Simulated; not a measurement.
## Decaying states in the gap of BaTiSeO2: cell and atoms at rest

PBE DFT, plane waves, PAW files.

The structure was built from a prototype and need not be the compound's stable phase.

Symmetry: Amm2, No. 38, orthorhombic system. The conventional cell has a = 4.160 Å, b = 5.979 Å, c = 6.006 Å, α = 90.00°, β = 90.00°, γ = 90.00°. Ba has 4 Se at 2.91 to 3.09 Å and 8 O at 2.93 to 3.01 Å nearest. Ti has 4 O at 1.95 to 2.29 Å and 2 Se at 2.09 Å nearest. Nearest to O lie 2 Ti at 1.95 to 2.29 Å and 4 Ba at 2.93 to 3.01 Å. Nearest to Se lie 2 Ti at 2.09 Å and 4 Ba at 2.91 to 3.09 Å. It derives from BaTiO3. Se for part of the O in the BaTiO3 structure of space group Amm2. Farther neighbours and most contacts between anions are not listed.

Relaxation path:

```csv
step,energy less that of the first step (eV),largest force component (eV/Å),pressure (GPa),volume (Å³)
1,0.0000,2.5122,29.03,74.70
2,-1.4258,2.4938,15.83,79.44
3,-2.4649,1.9932,8.95,84.20
4,-2.9132,2.9925,8.95,92.04
5,-3.1122,0.4665,-2.43,100.01
6,-3.1453,0.2253,-0.15,96.81
7,-3.1625,0.2097,0.80,96.38
8,-3.1688,0.0379,0.11,96.89
9,-3.1688,0.0169,-0.01,97.30
10,-3.1689,0.0084,-0.01,97.32
11*,-3.3551,0.0249,2.43,97.32
12,-3.3808,0.1088,0.64,100.56
13,-3.3822,0.0116,0.05,101.93
14,-3.3820,0.0044,-0.01,102.05
15*,-3.3911,0.0047,0.01,102.05
16,-3.3911,0.0022,-0.01,102.06
17*,-3.3911,0.0022,-0.01,102.06
```

Relaxation steps marked * repeat the geometry before them on a plane-wave basis chosen anew for their cell, so energy and pressure can jump there.

Forces are held to the 4 operations that the run works with; a distortion that breaks them can't arise in this run.

```csv
cell as run,before,after,change
a (Å),4.160,4.833,+16.2 %
b (Å),4.237,4.596,+8.5 %
c (Å),4.237,4.596,+8.5 %
α (°),89.75,88.89,-1.0 %
volume (Å³/atom),14.94,20.41,+36.6 %
```

The atoms that moved most (Å, as changes of fractional coordinates times the final cell):

```csv
atom,dx,dy,dz,length
Ti2,0.000,0.000,0.373,0.373
Se5,0.000,0.000,-0.245,0.245
Ba1,0.000,0.000,-0.234,0.234
O3,0.000,-0.216,0.054,0.222
O4,0.000,0.216,0.054,0.222
```

Numbers from this step:

| Quantity | Value |
| --- | --- |
| free energy | -15060.1124 eV |
| Fermi energy | 8.603 eV |
| pressure | -0.01151 GPa |

What was run to get this?

The system, level and task follow from the heading and the kind of results. Meshes, cutoffs and thresholds can't be read from the results; these are the ones that the run used.

Input file input.yaml:

```yaml
crystal:
  lattice:
    - [4.1601842048, 0.0, 0.0]
    - [0.0, 2.9896873683, 3.0029976122]
    - [0.0, -2.9896873683, 3.0029976122]
  atoms:
    - { symbol: Ba, position: [0.0, 0.00341385, 0.00341385] }
    - { symbol: Ti, position: [0.5, 0.51850382, 0.51850382] }
    - { symbol: O, position: [0.5, 0.97842567, 0.4913519] }
    - { symbol: O, position: [0.5, 0.4913519, 0.97842567] }
    - { symbol: Se, position: [0.0, 0.48820476, 0.48820476] }
kpoints:
  mp_grid: { grid: [6, 6, 6] }
scf:
  occupations: { method: gaussian, width: 0.03 }
hamiltonian:
  xc: pbe
output:
  forces: true
  stress: true
relax:
  f_tol: 0.02
  max_steps: 60
  cell: {}
```

On the command line:

```sh
> dft run input.yaml --threads 2 --pin off --max-ram 4096MiB --backend cpu --events-out ev --progress --plain --runs-dir out
```

Measured cost: 1.7 min on 2 threads of Arm Neoverse V2, shared host (cell relaxation, PBE, BaTiSeO2, 5 atoms, k-mesh 6×6×6, cutoff 420 eV).

[Logs are printed without paths, hosts, clocks, repeated set-up lines and the standing remarks that a program may print on its own settings, such as how far it seeks lower states.]

[Hosts, paths, dates, database ids (printed as entryN), source tags and the programs' standing remarks are cut or masked in the printed files.]
